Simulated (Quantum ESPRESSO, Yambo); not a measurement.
# Excitons of GeH (chair-type functionalised monolayer) on ever denser meshes, part 3 of 4

Wanted: excitons and ε₂ of GeH (chair-type functionalised monolayer), with cost.

Quantum ESPRESSO 7.5 and Yambo 5.3.0; PBE and many-body steps on it, plane waves. Known limits of the many-body steps: not at the basis limit; no spin-orbit coupling; bindings not settled in the k mesh.

So far. Step 10 (Finite momentum (q 3)): The lowest state lies at 2.364 eV.

### Step 12. Negative scissors

Level of this step: Bethe-Salpeter equation on PBE with a scissors shift, plane waves, norm-conserving pseudopotentials (Yambo).

File bse9.in:

```
optics
bss
bse
em1s
dipoles
rim_cut
rim_w
RandQpts= 3000000
RandGvec= 100 RL
CUTGeo= "slab z"
RandGvecW= 9 RL
Chimod= "HARTREE"
BSKmod= "SEX"
BSEmod= "resonant"
BSSmod= "d"
BSENGexx= 30 Ry
BSENGBlk= 6 Ry
% BSEQptR
 1 | 1 |
%
% BSEBands
 22 | 24 |
%
% BEnRange
 0 | 5 | eV
%
% BDmRange
 0.1 | 0.1 | eV
%
BEnSteps= 101
% BLongDir
 1 | 0 | 0 |
%
% BndsRnXs
 1 | 76 |
%
NGsBlkXs= 6 Ry
% LongDrXs
 1 | 1 | 0 |
%
% KfnQP_E
 -3.0 | 1.0 | 1.0 |
%
WRbsWF
```

The run is started by

```
OMP_NUM_THREADS=1 mpirun -n 4 yambo -F bse9.in -J bse9,bse2_W -C bse9 > bse9.log
```

The program printed:

```text
 Yambo, version 5.3.0

 [02] CORE Variables Setup
 =========================

  [... cell, symmetries and grids as in the set-up ...]

  [02.05] Energies & Occupations
  ==============================

  [X] === General ===
  [X] Electronic Temperature                        :  0.000000  0.000000 [eV K]
  [X] Bosonic    Temperature                        :  0.000000  0.000000 [eV K]
  [X] Finite Temperature mode                       : no
  [X] El. density                                   :  0.18850E+24 [cm-3]
  [X] Fermi Level                                   : -2.091276 [eV]

  [X] === Gaps and Widths ===
  [X] Conduction Band Min                           :  1.007750 [eV]
  [X] Valence Band Max                              :  0.000000 [eV]
  [X] Filled Bands                                  :  23
  [X] Empty Bands                                   :   24  137
  [X] Direct Gap                                    :  1.007750 [eV]
  [X] Direct Gap localized at k                     :  1
  [X] Indirect Gap                                  :  1.007750 [eV]
  [X] Indirect Gap between kpts                     :  1  1
  [X] Last valence band width                       :  3.002820 [eV]
  [X] 1st conduction band width                     :  3.376807 [eV]

 [03] Transferred momenta grid and indexing
 ==========================================

 IBZ Q-points                                      :   7
 BZ  Q-points                                      :   36

 K/Q-points units:
 rlu = crystal or reduced units; cc = cartesian coordinates; iku = interal k-units

 Q [1]          [rlu]:  0.000000  0.000000  0.000000
 Q [2]          [rlu]: -0.18861E-17  0.16667       0.0000
 Q [3]          [rlu]: -0.37721E-17  0.33333       0.0000
[...]

 [12] Game Over & Game summary
```

The run ended normally, though the input holds a fault or crude settings.

The fault put into this input: negative scissors.

### Step 13. Empty states on the mesh, 9×9×1 mesh, 52 bands

This step: Quantum ESPRESSO 7.5; DFT, PBE, plane waves, norm-conserving pseudopotentials.

File pw.in:

```
&control
  calculation = 'nscf'
  prefix = 'x'
  outdir = 'o'
  pseudo_dir = 'pseudo'
/
&system
  ibrav = 0
  nat = 4
  ntyp = 2
  ecutwfc = 116.0
  nbnd = 52
  force_symmorphic = .true.
/
&electrons
  conv_thr = 1e-9
  electron_maxstep = 80
  diago_full_acc = .true.
  diago_thr_init = 5e-6
/
ATOMIC_SPECIES
  Ge 72.63 Ge.upf
  H 1.008 H.upf
CELL_PARAMETERS angstrom
  4.0713161143 -0.0000000001 0.0000000000
  -2.0356580571 3.5258631818 0.0000000000
  0.0000000000 0.0000000000 17.0000000000
ATOMIC_POSITIONS crystal
  Ge 0.3333333333 0.6666666667 0.5216208594
  Ge 0.6666666667 0.3333333333 0.4783791406
  H 0.3333333333 0.6666666667 0.6128782316
  H 0.6666666667 0.3333333333 0.3871217684
K_POINTS automatic
  9 9 1 0 0 0
```

The run is started by

```
OMP_NUM_THREADS=1 mpirun -n 4 pw.x -nk 4 -in pw.in > pw.out
```

The program printed:

```text
[banner, memory and clock lines left out]
Program PWSCF v.7.5 starts

     Atomic positions and unit cell read from directory:
     o/x.save/

     Message from routine setup:
     using ibrav=0 with symmetry is DISCOURAGED, use correct ibrav instead

     G-vector sticks info

     bravais-lattice index     =            0
     lattice parameter (alat)  =       7.6937  a.u.
     unit-cell volume          =    1646.8187 (a.u.)^3
     number of atoms/cell      =            4
     number of atomic types    =            2
     number of electrons       =        46.00
[...]
13.6398  13.6757  13.7735  14.1182

          k = 0.0000 0.2566 0.0000 ( 34735 PWs)   bands (ev):

  -165.0930-165.0917-112.2407-112.2397-112.2326-112.2315-112.1938-112.1934
[...]
6.8821   7.1106   7.8755   8.1214   8.8044   9.5282  10.0000  10.0004
    10.3388  10.7148  11.6610  11.9320  12.0293  12.0853  12.4591  12.5598
    12.9056  12.9811  13.0495  13.4219

          k = 0.0000 0.3849 0.0000 ( 34745 PWs)   bands (ev):

     [... further k-points ...]

     highest occupied, lowest unoccupied level (ev):    -2.0913   -1.0835

     XML data file, pseudopotentials, collected wavefunctions
```

Elapsed: 42 s, on 4 MPI ranks; peak memory 1.2 GiB.

This step gave:

| Item | Value |
| --- | --- |
| gap | 1.008 eV |
| k of the valence top | 0, 0, 0 |
| k of the conduction bottom | 0, 0, 0 |
| least direct gap | 1.008 eV |
| k points computed | 12 |
| lowest point of the top converged band, above the valence top | 15.27 eV |

On this mesh the gap is 1.008 eV.

### Step 14. Conversion and set-up

This step: Yambo 5.3.0; conversion and set-up on PBE, plane waves, norm-conserving pseudopotentials.

The run is started by

```
(cd o/x.save; p2y > p2y.log; mv SAVE ../..); yambo > setup.log
```

The program printed:

```text
 Yambo, version 5.3.0

 [02] CORE Variables Setup
 =========================

  [02.01] Unit cells
  ==================

  Cell kind             :  HCP
  Atoms in the cell     :  Ge  H
  number of Ge atoms    :  2
  number of H  atoms    :  2

  List of atomic masses
  Mass of Ge    :  72.63000
  Mass of H     :  1.008000

  List of atomic coordinates    : [cc]
  Ge1       : -0.32169E-09   4.4419       16.757      order 1
  Ge2       :   3.84684   2.22097  15.36809  order 2
  H1       : -0.32169E-09   4.4419       19.689      order 3
[...]
K/Q-points units:
 rlu = crystal or reduced units; cc = cartesian coordinates; iku = interal k-units

 Q [ 1]         [rlu]:  0.000000  0.000000  0.000000
 Q [ 2]         [rlu]: -0.12574E-17  0.11111       0.0000
 Q [ 3]         [rlu]: -0.25148E-17  0.22222       0.0000
[...]
Q [ 8]         [rlu]:  0.111111  0.333333  0.000000
 Q [ 9]         [rlu]:  0.111111  0.444444  0.000000
 Q [10]         [rlu]:  0.222222  0.222222  0.000000
 Q [11]         [rlu]:  0.222222  0.333333  0.000000
 Q [12]         [rlu]:  0.333333  0.333333  0.000000

  [03.01] X indexes
  =================

   [03.01.01] Sigma indexes
   ========================

 [06] Game Over & Game summary
```

### Step 15. k mesh (9×9×1)

This step: Bethe-Salpeter equation on PBE with a scissors shift, plane waves, norm-conserving pseudopotentials.

File bse10.in:

```
optics
bss
bse
em1s
dipoles
rim_cut
rim_w
RandQpts= 3000000
RandGvec= 100 RL
CUTGeo= "slab z"
RandGvecW= 9 RL
Chimod= "HARTREE"
BSKmod= "SEX"
BSEmod= "resonant"
BSSmod= "d"
BSENGexx= 30 Ry
BSENGBlk= 4 Ry
% BSEQptR
 1 | 1 |
%
% BSEBands
 21 | 28 |
%
% BEnRange
 0 | 6 | eV
%
% BDmRange
 0.1 | 0.1 | eV
%
BEnSteps= 121
% BLongDir
 1 | 0 | 0 |
%
% BndsRnXs
 1 | 52 |
%
NGsBlkXs= 4 Ry
% LongDrXs
 1 | 1 | 0 |
%
% KfnQP_E
 1.132 | 1.0 | 1.0 |
%
WRbsWF
```

The run is started by

```
OMP_NUM_THREADS=1 mpirun -n 4 yambo -F bse10.in -J bse10 -C bse10 > bse10.log
```

The program printed:

```text
 Yambo, version 5.3.0

 [02] CORE Variables Setup
 =========================

  [... cell, symmetries and grids as in the set-up ...]

  [02.05] Energies & Occupations
  ==============================

  [X] === General ===
  [X] Electronic Temperature                        :  0.000000  0.000000 [eV K]
  [X] Bosonic    Temperature                        :  0.000000  0.000000 [eV K]
  [X] Finite Temperature mode                       : no
  [X] El. density                                   :  0.18850E+24 [cm-3]
[...]
< -Wc [G = 5,G`=0] > 0.379620E-4  0.00000 * < -Wc [G = 6,G`=0] >-0.949950E-5  0.00000
     < -Wc [G = 7,G`=0] >-0.949608E-5  0.00000 * < -Wc [G = 8,G`=0] >-0.175067E-6  0.00000
     < -Wc [G = 9,G`=0] >-0.175249E-6  0.00000

    [09.01.05.04] Screened interaction header I/O
    =============================================

    [09.01.05.05] Main kernel loop
    ==============================

    [09.01.05.06] Wave-Function Phases
    ==================================

    [BSE] WF phases found       :  85.76389 [o/o]

   [09.01.06] BSE solver(s) @q1
   ============================

   [09.01.07] Diago Solver @q1
   ===========================

 [12] Game Over & Game summary
```

This step gave:

```yaml
transitions_in_the_window: 1215
direct_gap_of_the_transition_levels: 2.140 eV
lowest_state: 1.409 eV
first_strong_exciton_over_a_fiftieth_of_the_strongest_listed: 1.409 eV
binding_of_the_lowest_state_below_the_direct_gap: 0.7308 eV
```

The lowest state lies at 1.409 eV, 0.731 eV under the direct gap.

### Step 16. Empty states on the mesh, 15×15×1 mesh, 52 bands

This step: Quantum ESPRESSO 7.5; DFT, PBE, plane waves, norm-conserving pseudopotentials.

Changes to pw.in since step 13:

```diff
@@ -33,2 +33,2 @@
 K_POINTS automatic
-  9 9 1 0 0 0
+  15 15 1 0 0 0
```

The run is started by

```
OMP_NUM_THREADS=1 mpirun -n 4 pw.x -nk 4 -in pw.in > pw.out
```

The program printed:

```text
[banner, memory and clock lines left out]
Program PWSCF v.7.5 starts

     Atomic positions and unit cell read from directory:
     o/x.save/

     Message from routine setup:
     using ibrav=0 with symmetry is DISCOURAGED, use correct ibrav instead

     G-vector sticks info

     bravais-lattice index     =            0
     lattice parameter (alat)  =       7.6937  a.u.
     unit-cell volume          =    1646.8187 (a.u.)^3
     number of atoms/cell      =            4
     number of atomic types    =            2
     number of electrons       =        46.00
[...]
13.7519  13.8634  14.0630  14.1978

          k = 0.0000 0.1540 0.0000 ( 34715 PWs)   bands (ev):

  -165.0931-165.0916-112.2406-112.2402-112.2320-112.2316-112.1938-112.1934
[...]
6.5480   7.3235   7.6657   7.9993   9.1670   9.8056  10.1647  10.4355
    10.6069  11.5846  11.8665  11.9442  12.3579  12.4448  12.9959  13.1336
    13.3826  13.4687  13.5890  13.9199

          k = 0.0000 0.2309 0.0000 ( 34721 PWs)   bands (ev):

     [... further k-points ...]

     highest occupied, lowest unoccupied level (ev):    -2.0913   -1.0835

     XML data file, pseudopotentials, collected wavefunctions
```

Run time: 95 s. Hardware: 4 MPI ranks; peak memory 1.2 GiB.

Numbers from this step:

```yaml
gap: 1.008 eV
k_of_the_valence_top: 0, 0, 0
k_of_the_conduction_bottom: 0, 0, 0
least_direct_gap: 1.008 eV
k_points_computed: 27
lowest_point_of_the_top_converged_band_above_the_valence_top: 15.13 eV
```

On this mesh the gap is 1.008 eV.

### Step 17. Conversion and set-up

This step: Yambo 5.3.0; conversion and set-up on PBE, plane waves, norm-conserving pseudopotentials.

The run is started by

```
(cd o/x.save; p2y > p2y.log; mv SAVE ../..); yambo > setup.log
```

The program printed:

```text
 Yambo, version 5.3.0

 [02] CORE Variables Setup
 =========================

  [02.01] Unit cells
  ==================

  Cell kind             :  HCP
  Atoms in the cell     :  Ge  H
  number of Ge atoms    :  2
  number of H  atoms    :  2

  List of atomic masses
  Mass of Ge    :  72.63000
  Mass of H     :  1.008000

  List of atomic coordinates    : [cc]
  Ge1       : -0.32169E-09   4.4419       16.757      order 1
  Ge2       :   3.84684   2.22097  15.36809  order 2
  H1       : -0.32169E-09   4.4419       19.689      order 3
[...]
rlu = crystal or reduced units; cc = cartesian coordinates; iku = interal k-units

 Q [ 1]         [rlu]:  0.000000  0.000000  0.000000
 Q [ 2]         [rlu]: -0.75443E-18  0.66667E-01   0.0000
 Q [ 3]         [rlu]: -0.15089E-17  0.13333       0.0000
[...]
Q [ 8]         [rlu]: -0.52810E-17  0.46667       0.0000
 Q [ 9]         [rlu]:  0.066667  0.066667  0.000000
 Q [10]         [rlu]:  0.066667  0.133333  0.000000
     [... 15 further rows ...]
 Q [26]         [rlu]:  0.266667  0.333333  0.000000
 Q [27]         [rlu]:  0.333333  0.333333  0.000000

  [03.01] X indexes
  =================

   [03.01.01] Sigma indexes
   ========================

 [06] Game Over & Game summary
```

### Step 18. k mesh (15×15×1)

This step: Bethe-Salpeter equation on PBE with a scissors shift, plane waves, norm-conserving pseudopotentials.

bse11.in, as its differences from bse10.in of step 15:

```diff
@@ -21,6 +21,6 @@
 % BSEBands
- 21 | 28 |
+ 22 | 24 |
 %
 % BEnRange
- 0 | 6 | eV
+ 0 | 5 | eV
 %
@@ -29,3 +29,3 @@
 %
-BEnSteps= 121
+BEnSteps= 101
 % BLongDir
```

The run is started by

```
OMP_NUM_THREADS=1 mpirun -n 4 yambo -F bse11.in -J bse11 -C bse11 > bse11.log
```

The program printed:

```text
 Yambo, version 5.3.0

 [02] CORE Variables Setup
 =========================

  [... cell, symmetries and grids as in the set-up ...]

  [02.05] Energies & Occupations
  ==============================

  [X] === General ===
  [X] Electronic Temperature                        :  0.000000  0.000000 [eV K]
  [X] Bosonic    Temperature                        :  0.000000  0.000000 [eV K]
  [X] Finite Temperature mode                       : no
  [X] El. density                                   :  0.18850E+24 [cm-3]
[...]
< -Wc [G = 5,G`=0] > 0.791850E-5  0.00000 * < -Wc [G = 6,G`=0] >-0.888212E-6  0.00000
     < -Wc [G = 7,G`=0] >-0.887603E-6  0.00000 * < -Wc [G = 8,G`=0] >-0.216915E-6  0.00000
     < -Wc [G = 9,G`=0] >-0.216933E-6  0.00000

    [09.01.05.04] Screened interaction header I/O
    =============================================

    [09.01.05.05] Main kernel loop
    ==============================

    [09.01.05.06] Wave-Function Phases
    ==================================

    [BSE] WF phases found       :  91.35802 [o/o]

   [09.01.06] BSE solver(s) @q1
   ============================

   [09.01.07] Diago Solver @q1
   ===========================

 [12] Game Over & Game summary
```

This step gave:

```yaml
transitions_in_the_window: 450
direct_gap_of_the_transition_levels: 2.140 eV
lowest_state: 1.566 eV
first_strong_exciton_over_a_fiftieth_of_the_strongest_listed: 1.566 eV
binding_of_the_lowest_state_below_the_direct_gap: 0.5739 eV
```

The lowest state lies at 1.566 eV, 0.574 eV under the direct gap.

[end of part 3 of 4]

[Paths, hosts, dates, memory and timing lines, banners, echoed tables and standing remarks are left out of the program output.]

[Logs are printed without paths, hosts, clocks, repeated set-up lines and the standing remarks that a program may print on its own settings, such as how far it seeks lower states.]

[Runs of the session that timed out or met a known fault of the program may be left out.]

[Hosts, paths, dates, database ids (printed as entryN), source tags and the programs' standing remarks are cut or masked in the printed files.]
